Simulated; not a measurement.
# Photoemission of amorphous SiO, part 3 of 7

Aim: make a small model of amorphous SiO and see how disorder spreads its core levels and valence spectrum.

DFT, LDA, plane-wave PAW, default files, scalar-relativistic.

So far. Step 3 (Dynamics at 3400 K): Beyond half the shortest lattice vector, 4.0 Å, g(r) counts periodic images.

### 4. Dynamics at 1870 K

A short run with the thermostat set to 1870 K, starting from rest and too brief to equilibrate, lets it settle further; the cutoff and mesh are cut down, since only a plausible structure is wanted.

Contents of input.yaml:

```yaml
crystal:
  lattice:
    - [7.9933902033, 0.0, 0.0]
    - [0.0, 7.9933902033, 0.0]
    - [0.0, 0.0, 7.9933902033]
  atoms:
    - { symbol: Si, position: [0.0612589804, 0.5369475692, 0.7509825415] }
    - { symbol: Si, position: [0.7115962278, 0.0605328817, 0.5022656486] }
    - { symbol: Si, position: [0.5037723275, 0.2605761428, 0.754459014] }
    - { symbol: Si, position: [0.1129759168, 0.3441458275, 0.191069637] }
    - { symbol: Si, position: [0.4796714473, 0.6210599256, 0.7182275545] }
    - { symbol: Si, position: [0.8067903571, 0.2647643602, -0.0969382646] }
    - { symbol: Si, position: [1.0601667717, 0.7014953977, 0.3320142817] }
    - { symbol: Si, position: [1.0468327058, 0.0617628764, 0.4910603489] }
    - { symbol: Si, position: [0.2510316727, 0.8288114285, 0.6451508078] }
    - { symbol: Si, position: [0.7984731278, 0.9121066154, 0.1708856098] }
    - { symbol: Si, position: [0.2577607742, 0.8208081685, 0.0806235628] }
    - { symbol: Si, position: [0.5854904566, 0.6026172628, 1.0986813419] }
    - { symbol: Si, position: [0.5523349058, 0.0524086497, 0.2681888842] }
    - { symbol: Si, position: [0.7173490609, 0.4060552038, 0.5680595133] }
    - { symbol: Si, position: [0.4382330148, 0.3254801297, 0.2949313063] }
    - { symbol: O, position: [0.9024915279, 0.4848790249, 0.6120914969] }
    - { symbol: O, position: [1.2508227162, 0.9857285326, 0.5144437409] }
    - { symbol: O, position: [0.3763123286, 0.6521652759, 0.0733705531] }
    - { symbol: O, position: [0.5519204671, 0.4128402778, 0.1505654584] }
    - { symbol: O, position: [0.9032985737, 0.3287340585, 0.1010023612] }
    - { symbol: O, position: [0.6975493456, 1.0196363268, 0.0588642838] }
    - { symbol: O, position: [1.0953163894, 0.1661747111, 0.3311636364] }
    - { symbol: O, position: [0.2052970442, 0.8817081352, 0.8808532385] }
    - { symbol: O, position: [0.3893021742, 0.9593239143, 0.2170198265] }
    - { symbol: O, position: [0.7527975305, 0.270561149, 0.414414579] }
    - { symbol: O, position: [0.5706771595, 0.6504236133, 0.8794069077] }
    - { symbol: O, position: [0.6253294239, 0.609595327, 0.5603284527] }
    - { symbol: O, position: [0.7471589623, 0.7012045543, 0.1824234121] }
    - { symbol: O, position: [0.3650334386, 0.4262034369, 0.768232702] }
    - { symbol: O, position: [1.0361600184, 0.4992602508, 0.2755241907] }
kpoints:
  mp_grid: { grid: [1, 1, 1] }
scf:
  occupations: { method: fermi_dirac, width: 0.1 }
  n_extra_bands: 21
hamiltonian:
  xc: lda
  pseudopotentials: { kind: paw }
output:
  forces: true
basis:
  ecutwfc: 320
md:
  timestep: 1.5
  n_steps: 120
  ensemble: nvt_langevin
  temperature: 1870
  seed: 0
```

Started as:

```console
dft run input.yaml --threads 3 --pin off --max-ram 8192MiB --backend cpu --events-out ev --progress --plain --runs-dir out
```

Numbers of over 12 decimals in the logs are rounded to 6 here.

Output:

```text
[...]
Crystal: 30 atoms, lattice volume = 510.732 Å³
Basis set: ecut = 320 eV, 6619 PW (Γ)
Bands: 96, of which v1, the nominal top of the filled ones, is band 75 counted from 1 (74 counted from 0)
Symmetry: 1 space group operations
k-points: 1
[...]
SCF iter   1: F=—  HF=-17450.810797 eV  |F-HF|=—  |Δ(HF+E_count)|=         —  Δρ=1.72e-2  dr2=1.28e0  ethr=1.77e-3  ⟨swp⟩=7.0  Hψ=480  notcnv=0  defer=3
[...]
SCF iter  12: F=-17450.480591 eV  HF=-17450.480591 eV  |F-HF|=6.09e-9  |Δ(HF+E_count)|=   7.49e-9  Δρ=1.11e-6  dr2=8.64e-9  ethr=2.00e-11  ⟨swp⟩=4.0  Hψ=312  notcnv=0
SCF 1 converged in 12 iterations: F = -17450.480591 eV  dr2 = 8.64e-9
[...]
md step     0: t =     0.00 fs  T =     0.0 K  F+E_penalty+E_count = -17450.48059129 eV  E_kin = 0.000000 eV  (12 SCF iters)
[...]
SCF iter   8: F=-17450.674527 eV  HF=-17450.674527 eV  |F-HF|=3.75e-9  |Δ(HF+E_count)|=   6.20e-9  Δρ=7.88e-7  dr2=5.31e-9  ethr=1.82e-11  ⟨swp⟩=4.0  Hψ=313  notcnv=0
SCF 2 converged in 8 iterations: F = -17450.674527 eV  dr2 = 5.31e-9
md step     1: t =     1.50 fs  T =   104.0 K  F+E_penalty+E_count = -17450.67452713 eV  E_kin = 0.403301 eV  (8 SCF iters)
[...]
SCF iter   9: F=-17451.191157 eV  HF=-17451.191157 eV  |F-HF|=9.00e-9  |Δ(HF+E_count)|=   6.86e-9  Δρ=1.04e-6  dr2=1.22e-8  ethr=2.00e-11  ⟨swp⟩=4.0  Hψ=313  notcnv=0
SCF 3 converged in 9 iterations: F = -17451.191157 eV  dr2 = 1.22e-8
[...]
md step     2: t =     3.00 fs  T =   293.1 K  F+E_penalty+E_count = -17451.19115695 eV  E_kin = 1.136523 eV  (9 SCF iters)
[... from here on, the SCF cycles and remarks between the steps are left out ...]
md step     3: t =     4.50 fs  T =   529.9 K  F+E_penalty+E_count = -17451.90331373 eV  E_kin = 2.054979 eV  (10 SCF iters)
md step     4: t =     6.00 fs  T =   768.9 K  F+E_penalty+E_count = -17452.68329529 eV  E_kin = 2.981481 eV  (10 SCF iters)
md step     5: t =     7.50 fs  T =   980.0 K  F+E_penalty+E_count = -17453.42441601 eV  E_kin = 3.800097 eV  (8 SCF iters)
md step     6: t =     9.00 fs  T =  1141.5 K  F+E_penalty+E_count = -17454.04357930 eV  E_kin = 4.426422 eV  (7 SCF iters)
md step     7: t =    10.50 fs  T =  1333.1 K  F+E_penalty+E_count = -17454.53153516 eV  E_kin = 5.169388 eV  (8 SCF iters)
md step     8: t =    12.00 fs  T =  1470.0 K  F+E_penalty+E_count = -17454.91215056 eV  E_kin = 5.700476 eV  (8 SCF iters)
md step     9: t =    13.50 fs  T =  1586.3 K  F+E_penalty+E_count = -17455.21087160 eV  E_kin = 6.151535 eV  (7 SCF iters)
md step    10: t =    15.00 fs  T =  1769.8 K  F+E_penalty+E_count = -17455.44255853 eV  E_kin = 6.862792 eV  (9 SCF iters)
md step    11: t =    16.50 fs  T =  1796.7 K  F+E_penalty+E_count = -17455.62694963 eV  E_kin = 6.967274 eV  (7 SCF iters)
md step    12: t =    18.00 fs  T =  1918.5 K  F+E_penalty+E_count = -17455.75650285 eV  E_kin = 7.439510 eV  (7 SCF iters)
md step    13: t =    19.50 fs  T =  1881.2 K  F+E_penalty+E_count = -17455.83094207 eV  E_kin = 7.295091 eV  (7 SCF iters)
md step    14: t =    21.00 fs  T =  1924.3 K  F+E_penalty+E_count = -17455.84673163 eV  E_kin = 7.461951 eV  (7 SCF iters)
md step    15: t =    22.50 fs  T =  2037.9 K  F+E_penalty+E_count = -17455.80260599 eV  E_kin = 7.902570 eV  (6 SCF iters)
md step    16: t =    24.00 fs  T =  2002.1 K  F+E_penalty+E_count = -17455.70144405 eV  E_kin = 7.763692 eV  (7 SCF iters)
md step    17: t =    25.50 fs  T =  1926.7 K  F+E_penalty+E_count = -17455.53742274 eV  E_kin = 7.471520 eV  (7 SCF iters)
md step    18: t =    27.00 fs  T =  1687.0 K  F+E_penalty+E_count = -17455.33814810 eV  E_kin = 6.541656 eV  (7 SCF iters)
md step    19: t =    28.50 fs  T =  1574.6 K  F+E_penalty+E_count = -17455.19211942 eV  E_kin = 6.106137 eV  (7 SCF iters)
md step    20: t =    30.00 fs  T =  1604.6 K  F+E_penalty+E_count = -17455.14074391 eV  E_kin = 6.222362 eV  (9 SCF iters)
md step    21: t =    31.50 fs  T =  1629.2 K  F+E_penalty+E_count = -17455.16565083 eV  E_kin = 6.317770 eV  (7 SCF iters)
md step    22: t =    33.00 fs  T =  1636.4 K  F+E_penalty+E_count = -17455.22075384 eV  E_kin = 6.345462 eV  (7 SCF iters)
md step    23: t =    34.50 fs  T =  1592.1 K  F+E_penalty+E_count = -17455.29693387 eV  E_kin = 6.173949 eV  (7 SCF iters)
md step    24: t =    36.00 fs  T =  1644.9 K  F+E_penalty+E_count = -17455.43990952 eV  E_kin = 6.378757 eV  (8 SCF iters)
md step    25: t =    37.50 fs  T =  1665.1 K  F+E_penalty+E_count = -17455.63588115 eV  E_kin = 6.456980 eV  (8 SCF iters)
md step    26: t =    39.00 fs  T =  1757.3 K  F+E_penalty+E_count = -17455.84106091 eV  E_kin = 6.814629 eV  (8 SCF iters)
md step    27: t =    40.50 fs  T =  1693.6 K  F+E_penalty+E_count = -17455.98940510 eV  E_kin = 6.567527 eV  (7 SCF iters)
md step    28: t =    42.00 fs  T =  1720.7 K  F+E_penalty+E_count = -17456.03422651 eV  E_kin = 6.672423 eV  (8 SCF iters)
md step    29: t =    43.50 fs  T =  1639.9 K  F+E_penalty+E_count = -17455.91369842 eV  E_kin = 6.359134 eV  (7 SCF iters)
md step    30: t =    45.00 fs  T =  1599.4 K  F+E_penalty+E_count = -17455.65608686 eV  E_kin = 6.201994 eV  (11 SCF iters)
md step    31: t =    46.50 fs  T =  1449.1 K  F+E_penalty+E_count = -17455.35580352 eV  E_kin = 5.619153 eV  (7 SCF iters)
md step    32: t =    48.00 fs  T =  1381.8 K  F+E_penalty+E_count = -17455.14531822 eV  E_kin = 5.358350 eV  (8 SCF iters)
md step    33: t =    49.50 fs  T =  1348.0 K  F+E_penalty+E_count = -17455.08578472 eV  E_kin = 5.227253 eV  (8 SCF iters)
md step    34: t =    51.00 fs  T =  1333.5 K  F+E_penalty+E_count = -17455.11023027 eV  E_kin = 5.170952 eV  (7 SCF iters)
md step    35: t =    52.50 fs  T =  1398.2 K  F+E_penalty+E_count = -17455.18946597 eV  E_kin = 5.421812 eV  (7 SCF iters)
md step    36: t =    54.00 fs  T =  1457.9 K  F+E_penalty+E_count = -17455.30684287 eV  E_kin = 5.653523 eV  (7 SCF iters)
md step    37: t =    55.50 fs  T =  1458.8 K  F+E_penalty+E_count = -17455.43041205 eV  E_kin = 5.656825 eV  (7 SCF iters)
md step    38: t =    57.00 fs  T =  1448.1 K  F+E_penalty+E_count = -17455.59378119 eV  E_kin = 5.615406 eV  (7 SCF iters)
md step    39: t =    58.50 fs  T =  1528.9 K  F+E_penalty+E_count = -17455.83701964 eV  E_kin = 5.928601 eV  (7 SCF iters)
[...]
md step    60: t =    90.00 fs  T =  1867.0 K  F+E_penalty+E_count = -17456.35927709 eV  E_kin = 7.239935 eV  (9 SCF iters)
md step    61: t =    91.50 fs  T =  1899.0 K  F+E_penalty+E_count = -17456.33041796 eV  E_kin = 7.363898 eV  (7 SCF iters)
md step    62: t =    93.00 fs  T =  1821.1 K  F+E_penalty+E_count = -17456.26980629 eV  E_kin = 7.061951 eV  (7 SCF iters)
md step    63: t =    94.50 fs  T =  1733.9 K  F+E_penalty+E_count = -17456.16007890 eV  E_kin = 6.723721 eV  (6 SCF iters)
md step    64: t =    96.00 fs  T =  1690.5 K  F+E_penalty+E_count = -17456.03880245 eV  E_kin = 6.555607 eV  (7 SCF iters)
md step    65: t =    97.50 fs  T =  1576.1 K  F+E_penalty+E_count = -17455.91599638 eV  E_kin = 6.111636 eV  (6 SCF iters)
md step    66: t =    99.00 fs  T =  1605.0 K  F+E_penalty+E_count = -17455.79424361 eV  E_kin = 6.223761 eV  (7 SCF iters)
md step    67: t =   100.50 fs  T =  1590.1 K  F+E_penalty+E_count = -17455.68357117 eV  E_kin = 6.165982 eV  (7 SCF iters)
md step    68: t =   102.00 fs  T =  1507.9 K  F+E_penalty+E_count = -17455.60502406 eV  E_kin = 5.847522 eV  (8 SCF iters)
md step    69: t =   103.50 fs  T =  1497.4 K  F+E_penalty+E_count = -17455.54340983 eV  E_kin = 5.806775 eV  (7 SCF iters)
md step    70: t =   105.00 fs  T =  1516.2 K  F+E_penalty+E_count = -17455.47574486 eV  E_kin = 5.879553 eV  (10 SCF iters)
SCF iter   1: F=—  HF=-17455.409485 eV  |F-HF|=—  |Δ(HF+E_count)|=         —  Δρ=5.32e-4  dr2=8.02e-4  ethr=5.82e-6  ⟨swp⟩=5.0  Hψ=298  notcnv=0  defer=8
[...]
SCF iter   8: F=-17455.409195 eV  HF=-17455.409195 eV  |F-HF|=1.89e-10  |Δ(HF+E_count)|=  2.18e-10  Δρ=9.28e-7  dr2=5.68e-9  ethr=2.00e-11  ⟨swp⟩=4.0  Hψ=310  notcnv=0
SCF 72 converged in 8 iterations: F = -17455.409195 eV  dr2 = 5.68e-9
md step    71: t =   106.50 fs  T =  1447.3 K  F+E_penalty+E_count = -17455.40919493 eV  E_kin = 5.612381 eV  (8 SCF iters)
SCF iter   1: F=—  HF=-17455.367450 eV  |F-HF|=—  |Δ(HF+E_count)|=         —  Δρ=5.78e-4  dr2=9.87e-4  ethr=5.35e-6  ⟨swp⟩=4.0  Hψ=290  notcnv=0  defer=8
[...]
SCF iter   4: F=—  HF=-174
```

The job ended after 1.9 min (3 threads of Intel Xeon at 2.80GHz (Skylake/Cascade Lake), shared host; peak memory 0.41 GiB; 4.2 min of CPU time).

The trajectory, sampled:

| time (fs) | T (K) | potential (meV/atom) |
| --- | --- | --- |
| 0.0 | 0 | 0.0 |
| 12.0 | 1470 | -147.7 |
| 24.0 | 2002 | -174.0 |
| 36.0 | 1645 | -165.3 |
| 48.0 | 1382 | -155.5 |
| 60.0 | 1739 | -187.5 |
| 72.0 | 1357 | -163.2 |
| 84.0 | 1821 | -189.8 |
| 96.0 | 1691 | -185.3 |
| 108.0 | 1408 | -162.9 |
| 120.0 | 1873 | -167.5 |
| 132.0 | 1838 | -180.7 |
| 144.0 | 1866 | -179.2 |
| 156.0 | 1809 | -174.1 |
| 168.0 | 1767 | -161.5 |
| 180.0 | 2283 | -196.3 |

Mean square displacement at the end: Si 0.61 Å², O 0.62 Å².

Positions (Å) and forces (eV/Å) at 180.0 fs:

```xyz
30
Lattice="7.993 0.000 0.000 0.000 7.993 0.000 0.000 0.000 7.993" Properties=species:S:1:pos:R:3:forces:R:3 pbc="T T T"
Si    0.709    4.556    6.463    0.167    0.627   -0.672
Si    5.510    0.663    3.819    1.908    0.286    0.167
Si    3.809    2.679    5.606    0.808   -0.292    0.530
Si    1.540    2.839    1.336   -0.275    1.645   -2.972
Si    4.178    5.559    5.063   -1.447   -1.629   -2.078
Si    7.104    1.655   -0.778    1.201    0.589   -0.784
Si    8.640    5.963    1.404   -0.989   -1.060    0.671
Si    8.689   -0.017    2.941   -0.744    1.535   -1.045
Si    2.070    6.856    5.522   -0.402   -0.057    0.372
Si    6.353    6.396    2.253    0.419    0.065    0.214
Si    2.343    7.185    0.420    0.083   -1.834    0.261
Si    4.553    5.061    7.914   -1.500    2.197   -0.284
Si    4.776    0.847    1.592    2.540    0.397   -1.337
Si    6.325    3.425    4.893   -3.488    1.728    1.276
Si    3.855    2.884    1.456   -0.747    0.625    0.030
O     7.734    4.145    5.144    1.412    0.803    1.144
O     9.696    7.850    4.213    0.380    0.205    0.810
O     3.005    5.764   -0.044    1.983   -2.103    0.767
O     4.245    3.473   -0.081    0.664    0.352   -0.484
O     8.675    2.609   -0.319   -0.652    0.489    1.269
O     5.888    9.205    0.160   -0.846   -0.341    2.250
O     9.066    1.433    1.866   -0.811   -2.902    2.637
O     2.042    7.763    6.989   -1.026    1.105   -3.598
O     3.622    7.939    0.945    0.746    0.505    1.150
O     6.563    2.140    4.055   -0.774   -3.163   -2.585
O     4.961    5.643    6.437    1.631   -0.342    2.318
O     5.186    4.606    4.092    1.652   -0.083    0.357
O     5.609    5.435    1.104   -1.256   -0.143   -1.102
O     3.073    4.087    5.252    0.160    0.765    0.577
O     9.240    4.411    1.796   -0.799    0.030    0.142
```

The pair distribution g(r) has structure finer than the step of the table below, so its rows give means over 0.2 Å, whole bins alone (the curve runs from 0.0350 to 5.56 Å). Peaks (Å: height): Si–Si 2.34: 2.23, 2.90: 1.53, 3.11: 2.53, 3.46: 1.40, 3.88: 1.67, 4.44: 2.19, 4.86: 1.50; Si–O 1.64: 11.6, 3.11: 1.67; O–O 2.34: 0.706, 2.48: 3.14, 2.76: 3.13, 3.11: 1.73, 3.67: 1.05, 4.58: 1.88, 5.35: 1.33.

From the last frames. Table of pair distribution g(r) by r; means over each step:

| r (Å) | Si–Si | Si–O | O–O |
| --- | --- | --- | --- |
| 1.4 | 0 | 0 | 0 |
| 1.6 | 0 | 6.42 | 0 |
| 1.8 | 0 | 2.85 | 0 |
| 2.0 | 0.0260 | 0.333 | 0 |
| 2.2 | 0.486 | 0.121 | 0.0474 |
| 2.4 | 1.19 | 0.151 | 1.06 |
| 2.6 | 0.830 | 0.199 | 2.24 |
| 2.8 | 0.938 | 0.550 | 2.25 |
| 3.0 | 1.70 | 0.829 | 0.838 |
| 3.2 | 1.32 | 1.16 | 0.916 |
| 3.4 | 0.924 | 0.905 | 0.671 |
| 3.6 | 0.420 | 1.16 | 0.774 |
| 3.8 | 0.975 | 1.06 | 0.683 |
| 4.0 | 0.578 | 1.18 | 0.523 |
| 4.2 | 1.08 | 1.43 | 1.03 |
| 4.4 | 1.71 | 1.05 | 1.14 |
| 4.6 | 0.799 | 1.01 | 1.52 |
| 4.8 | 0.978 | 0.870 | 1.26 |
| 5.0 | 0.936 | 1.01 | 0.716 |
| 5.2 | 1.04 | 0.900 | 0.718 |
| 5.4 | 0.854 | 0.980 | 1.16 |

Beyond half the shortest lattice vector, 4.0 Å, g(r) counts periodic images.

Numbers from this step:

| Item | Value |
| --- | --- |
| free energy | -17456.3688 eV |
| energy at zero smearing | -17456.2407 eV |
| smearing term TS | 0.2562 eV |
| Fermi energy | 4.403 eV |
| gap by band count | 0.2032 eV |

(Continued in part 4 of 7.)

[Logs are printed without paths, hosts, clocks, repeated set-up lines and the standing remarks that a program may print on its own settings, such as how far it seeks lower states.]

[Hosts, paths, dates, database ids (printed as entryN), source tags and the programs' standing remarks are cut or masked in the printed files.]

[Maps of the electrostatic potential energy from the program leave out the sawtooth potential of an applied field or a dipole correction, so their vacuum need not be flat; work functions include it.]
